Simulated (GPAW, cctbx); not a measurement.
# Reading charge transfer from structure factors

AlCdPb, P-62m (no. 189), a = 7.6717 Å, b = 7.6717 Å, c = 4.3703 Å, α = 90.00°, β = 90.00°, γ = 120.00°.

```
atom  mult.    x       y    z
 Pb1      3    0  0.5965  1/2
 Cd1      1    0       0  1/2
 Cd2      2  1/3     2/3    0
 Al1      3    0  0.2428    0
```

The cell comes from substitution in a known structure type and wasn't matched to any measured phase.

Absolute values of the static structure factors of the conventional cell from DFT (PBE, GPAW) against free spherical atoms, in electrons:

| hkl | d (Å) | free atoms | crystal |
| --- | --- | --- | --- |
| 100 | 6.644 | 38.09 | 38.02 |
| 001 | 4.370 | 152.59 | 152.50 |
| 110 | 3.836 | 137.83 | 137.75 |
| 101 | 3.651 | 26.07 | 25.91 |
| 200 | 3.322 | 115.21 | 115.22 |
| 111 | 2.883 | 208.36 | 208.23 |
| 201 | 2.645 | 208.20 | 207.87 |
| 210 | 2.511 | 114.98 | 114.76 |
| 300 | 2.215 | 218.90 | 218.44 |
| 002 | 2.185 | 339.28 | 338.68 |

**Question.** Which way does charge move, and which reflections show it best?

Project each element's phase sum on the total phase. |F| rises if density moves to atoms that scatter in phase and falls if it moves to atoms that scatter against it; the rule is for low angles, since changes of shape take over beyond. Where all elements are in phase the terms compete, and the compactness of the donor's and the acceptor's density matters too.

| hkl | Pb in phase | Cd in phase | Al in phase | change (e) | (%) |
| --- | --- | --- | --- | --- | --- |
| 100 | +0.6 | 0.0 | -1.1 | -0.07 | -0.2 |
| 001 | +3.0 | -1.0 | -3.0 | -0.09 | -0.1 |
| 110 | +1.8 | +0.5 | -2.0 | -0.08 | -0.1 |
| 101 | -0.6 | +2.0 | -1.1 | -0.15 | -0.6 |
| 200 | +1.7 | 0.0 | -1.0 | +0.02 | 0.0 |
| 111 | +2.4 | +0.6 | +1.0 | -0.13 | -0.1 |
| 201 | +1.7 | +2.0 | +1.0 | -0.33 | -0.2 |
| 210 | +1.4 | 0.0 | +2.3 | -0.21 | -0.2 |

Low-angle reflections that set elements apart and change by more than 0.05 e: 100, 001, 110, 101, 111 and 210 (200 hardly moves and tells little). The signs fit a gain of density on Al and a loss on Pb and Cd, apart from 210. The best witness is 101, -0.6 %, where Al enters with -1.1. The real-space density agrees: Voronoi charges Pb +0.03, Cd +0.06, Al -0.08 e. The shortest bond, Cd–Al, has Δρ = +0.03 e/Å³ at its midpoint, with no localised bond charge.

Measured cost of the runs behind these results (AlCdPb), on shared hosts:

| program | run | level | atoms | k-mesh | cutoff | hardware | wall time |
| --- | --- | --- | --- | --- | --- | --- | --- |
| GPAW | relaxation | PBE | 9 | 5×3×3 | 570 eV | 4 MPI ranks of Intel Xeon Platinum 8488C (Sapphire Rapids) | 2.9 min |
| GPAW | SCF and density | PBE | 9 | 5×4×4 | 450 eV | 4 MPI ranks of Intel Xeon Platinum 8488C (Sapphire Rapids) | 23 s |
| cctbx | structure factors | – | – | – | – | 1 thread of Intel Xeon Platinum 8488C (Sapphire Rapids) | 0.24 s |

Each time is that of one step. Some steps read the files of earlier runs, which need not all be listed here.

[Outputs are excerpts: Python notices, other lines and further rows are left out; steps that failed or that the build refused (PBEsol, TPSS) are not shown.]

[Logs are printed without paths, hosts, clocks, repeated set-up lines and the standing remarks that a program may print on its own settings, such as how far it seeks lower states.]
